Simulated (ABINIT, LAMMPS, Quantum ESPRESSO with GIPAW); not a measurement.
# What 17O and 73Ge NMR sees in a model amorphous germanium-doped silica

The model is an amorphous germanium-doped silica of 42 atoms, Ge3Si11O28, relaxed by DFT.

```xyz
42
Lattice="8.2263 -0.3374 -0.1988 -0.3401 8.3785 -0.0810 -0.1952 -0.0775 8.3655" Properties=species:S:1:pos:R:3 pbc="T T T"
Ge    2.6314    3.9511    1.3548
Ge    3.9981    4.4370    6.9755
Ge    7.2313    0.2218    6.2970
Si    2.9208    1.6443    5.5346
Si    6.9826    6.4439    1.5341
Si    0.0797    6.3036    5.5104
Si    7.0782    4.5919    7.5417
Si    6.8640    4.3031    3.5971
Si    3.7941    7.5958    6.9031
Si    0.1274    2.3932    0.7868
Si    0.1406    2.1646    4.0071
Si    4.5801   -0.3663    1.7684
Si    4.4689    2.2870    3.1919
Si    1.5649    6.6465    2.7917
O     5.7245    4.1657    6.6972
O     1.6293    5.2973    1.8654
O     1.5389    1.6529    4.6597
O     2.9794    7.4691    2.6125
O    -0.0599    7.7598    6.2000
O     6.9788    6.1068   -0.0698
O     1.7269    2.6774    0.5344
O     6.8760    5.6062    4.5796
O     3.9986    4.4633    0.3762
O     6.7993    4.9524    2.1348
O     7.6095    0.8486    7.9152
O     1.2975    6.3496    4.3963
O     0.2019    7.4062    2.2309
O     4.1269    1.3883    4.4861
O     3.4859    6.0446    6.4074
O     3.0669    3.1192    6.2504
O     4.7742    1.2537    1.9671
O     8.1714    1.5954    2.1719
O     5.7096    7.3553    1.9908
O     3.8759    7.6868    0.1534
O     5.6518    3.2649    3.6671
O     0.1458    5.1871    6.7363
O     7.5995    3.4428    0.1874
O    -0.0025    3.7915    4.1347
O     3.2150    3.2651    2.8503
O     3.0230    0.3358    6.5101
O     5.2618    7.9988    6.3411
O     7.2119    1.1387    4.7695
```

Atoms are numbered through the whole cell, in this order.

```
atom      surroundings          further  mean bond (Å)  bridge angle (°)
 Ge1             Ge[4]  next 1 Ge, 3 Si          1.756               133
 Ge2             Ge[4]  next 1 Ge, 3 Si          1.774               138
 Ge3             Ge[4]        next 4 Si          1.762               147
 O15  bridging Ge-O-Si                -          1.711               133
 O16  bridging Ge-O-Si                -          1.696               145
 O17  bridging Si-O-Si                -          1.631               161
 O18  bridging Si-O-Si                -          1.651               152
 O19  bridging Ge-O-Si                -          1.683               136
 O20  bridging Si-O-Si                -          1.644               129
 O21  bridging Ge-O-Si                -          1.704               124
 O22  bridging Si-O-Si                -          1.639               117
 O23  bridging Ge-O-Ge                -          1.768               130
 O24  bridging Si-O-Si                -          1.610               135
 O25  bridging Ge-O-Si                -          1.703               154
 O26  bridging Si-O-Si                -          1.652               141
 O27  bridging Si-O-Si                -          1.655               130
 O28  bridging Si-O-Si                -          1.615               126
 O29  bridging Ge-O-Si                -          1.719               134
 O30  bridging Ge-O-Si                -          1.707               153
 O31  bridging Si-O-Si                -          1.637               134
 O32  bridging Si-O-Si                -          1.662               152
 O33  bridging Si-O-Si                -          1.634               151
 O34  bridging Si-O-Si                -          1.615               159
 O35  bridging Si-O-Si                -          1.602               160
 O36  bridging Si-O-Si                -          1.659               121
 O37  bridging Si-O-Si                -          1.626               153
 O38  bridging Si-O-Si                -          1.638               125
 O39  bridging Ge-O-Si                -          1.686               132
 O40  bridging Si-O-Si                -          1.641               139
 O41  bridging Ge-O-Si                -          1.682               163
 O42  bridging Ge-O-Si                -          1.717               135
```

Q: Estimate the NMR parameters of these atoms (PBE; GIPAW shieldings, PAW field gradients).

Shifts follow from reference lines fitted to measured solids with this functional and these files. 17O: δ = (262.7 − σ) / 1.179, zero at liquid water, fitted to 6 measured sites in Al2O3, Li2SO4·H2O, MgO and SiO2, with a scatter of 5.2 ppm (standard error over the points kept). Those crystals were relaxed in atoms and cell by pw.x. The σ that goes into the line is σ_iso plus the shape term of a spherical sample, 7.6 ppm here.

σ_iso holds no macroscopic shape term. The field-gradient run gave no result, so no couplings are given.

```
atom  σ_iso (ppm)  span (ppm)  δ_iso (ppm)
 Ge1         1361          61            -
 Ge2         1394          51            -
 Ge3         1433          37            -
 O15        177.0           -         66.2
 O16        191.5           -         54.0
 O17        206.3           -         41.3
 O18        213.7           -         35.1
 O19        182.3           -         61.7
 O20        192.2           -         53.3
 O21        176.0           -         67.0
 O22        174.3           -         68.5
 O23        180.5           -         63.2
 O24        175.3           -         67.6
 O25        205.2           -         42.3
 O26        194.8           -         51.1
 O27        190.0           -         55.2
 O28        189.1           -         56.0
 O29        191.9           -         53.6
 O30        206.8           -         41.0
 O31        209.1           -         39.0
 O32        202.8           -         44.3
 O33        209.6           -         38.6
 O34        204.9           -         42.6
 O35        205.1           -         42.4
 O36        185.5           -         59.0
 O37        190.5           -         54.8
 O38        175.4           -         67.6
 O39        186.9           -         57.8
 O40        202.3           -         44.7
 O41        210.4           -         37.9
 O42        167.0           -         74.7
```

The shares of structural units belong to this one small cell, cooled at 20 K/ps, and are not those of a real glass. The response used a single k-point, (¼, ¼, ¼). In tests on three oxide cells of about 25 atoms that left errors of 1 to 3.5 ppm on Si and Al, under 1 ppm on B, Li and H and 5 to 12 ppm on O (r.m.s., against a shifted 2×2×2 mesh); other nuclei were not tested. Spans missed by up to 10 ppm on Si and Al and by tens of ppm on O, so none are given for anions. gipaw.x counted a few levels as not converged, no more than the empty bands of the run.

Simulated data, not a measurement (program: Quantum ESPRESSO with GIPAW).

Measured cost of this study's runs, whether or not they are used above (PBE, Si11Ge3O28, 42 atoms, k-mesh 1×1×1, cutoff 50 Ry), all on 8 MPI ranks of Arm Neoverse N1, shared host:

| program | run | wall time |
| --- | --- | --- |
| Quantum ESPRESSO's pw.x | SCF | 2.7 min |
| Quantum ESPRESSO's gipaw.x | NMR shieldings | 26 min |

Each time is that of one step. Some steps read the files of earlier runs, which need not all be listed here.

[Logs are printed without paths, hosts, clocks, repeated set-up lines and the standing remarks that a program may print on its own settings, such as how far it seeks lower states.]

[Hosts, paths, dates, database ids (printed as entryN), source tags and the programs' standing remarks are cut or masked in the printed files.]

[Where a shifted k mesh is named, it is that of the shielding runs; field gradients and relaxations by the unnamed code can have run on the unshifted mesh.]

[This study's Quantum ESPRESSO runs used a patched development version (8.0dev).]
